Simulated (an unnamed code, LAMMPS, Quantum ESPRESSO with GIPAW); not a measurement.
# From 27Al NMR to local structure in P6Al4Ca2O23

The model is an aluminophosphate glass of 35 atoms, P6Al4Ca2O23, relaxed by DFT. Its 27Al parameters were calculated by GIPAW (PBE, shifts against aqueous Al3+), field gradients by PAW.

Simulated spectrum: 27Al fast MAS, 14.1 T (156.6 MHz), central transition to second order, lines broadened by 4 ppm; rigid lattice, with dipolar and J couplings and satellite transitions left out.

δ (ppm), intensity and a bar:
```
     80.1       0.00 
     76.1       0.00 
     72.1       0.01 
     68.0       0.01 
     64.0       0.04 #
     60.0       0.48 ##############
     55.9       0.94 ############################
     52.2       1.00 ##############################
     51.9       1.00 ##############################
     47.9       0.91 ###########################
     43.8       0.79 ########################
     39.8       0.47 ##############
     35.8       0.21 ######
     31.8       0.12 ####
     27.7       0.11 ###
     23.7       0.12 ####
     19.7       0.14 ####
     15.6       0.16 #####
     11.6       0.21 ######
      7.6       0.24 #######
      3.5       0.29 #########
     -0.5       0.46 ##############
     -1.8       0.47 ##############
     -4.5       0.42 #############
     -8.6       0.45 #############
    -10.6       0.48 ###############
    -12.6       0.46 ##############
    -16.6       0.45 #############
    -20.7       0.38 ###########
    -24.7       0.23 #######
    -28.7       0.19 ######
    -32.7       0.10 ###
    -36.8       0.06 ##
    -40.8       0.02 #
    -44.8       0.00 
    -48.9       0.00 
    -52.9       0.00 
    -56.9       0.00 
    -60.6       0.00
```

Well-separated maxima, weaker and overlapping ones left out (ppm: height): 52.2: 1.00, -1.8: 0.47, -10.6: 0.48.

```
line  δ_iso (ppm)  span on the shift scale (ppm)  |C_Q| (MHz)   η_Q
   1         61.1                           46.1         4.95  0.31
   2         52.7                           45.1         5.43  0.46
   3         41.1                           84.3        11.07  0.73
   4          4.1                           29.0         8.20  0.58
```

**Question.** What surrounds the Al atoms behind each line?

In the model: Al[4]: lines 1, 2, 3; Al[6]: line 4. The classes stand apart in shift or in quadrupolar coupling.

```
atom  surroundings                                  further  mean bond (Å)  bridge angle (°)  δ_iso (ppm)
 Al7         Al[4]  next 2 Al, 3 P (an anion bridges three)          1.765               133         61.1
Al10         Al[4]  next 2 Al, 3 P (an anion bridges three)          1.771               140         52.7
 Al8         Al[4]                           next 1 Al, 3 P          1.779               144         41.1
 Al9         Al[6]  next 3 Al, 4 P (an anion bridges three)          1.952               132          4.1
```

Higher coordination shields Al: the mean shift drops by 24 ppm for each further neighbour, judged on single atoms in some classes. The shares of structural units belong to this one small cell, cooled at 50 K/ps, and are not those of a real glass; strain and the lack of motion tend to raise C_Q of tetrahedral and modifier sites. In tests on four oxide crystals this set-up gave field gradients 4 to 9 % above those of a second PAW code at oxygen, and 6 % below at Al in corundum. The response used a single k-point, (¼, ¼, ¼). In tests on three oxide cells of about 25 atoms that left errors of 1 to 3.5 ppm on Si and Al, under 1 ppm on B, Li and H and 5 to 12 ppm on O (r.m.s., against a shifted 2×2×2 mesh); other nuclei were not tested. Spans missed by up to 10 ppm on Si and Al and by tens of ppm on O, so none are given for anions. The reference line of 27Al has a scatter of 4.0 ppm.

Measured cost of this study's runs, whether or not they are used above (PBE, Ca2Al4P6O23, 35 atoms), on shared hosts:

| program | run | k-mesh | cutoff | hardware | wall time |
| --- | --- | --- | --- | --- | --- |
| unnamed code | SCF and fields at the nuclei | 2×2×2 | 420 eV | 4 threads of Arm Neoverse V1 | 20 s |

Each time is that of one step. Some steps read the files of earlier runs, which need not all be listed here.

[Logs are printed without paths, hosts, clocks, repeated set-up lines and the standing remarks that a program may print on its own settings, such as how far it seeks lower states.]

[Hosts, paths, dates, database ids (printed as entryN), source tags and the programs' standing remarks are cut or masked in the printed files.]

[Where a shifted k mesh is named, it is that of the shielding runs; field gradients and relaxations by the unnamed code can have run on the unshifted mesh.]

[This study's Quantum ESPRESSO runs used a patched development version (8.0dev).]
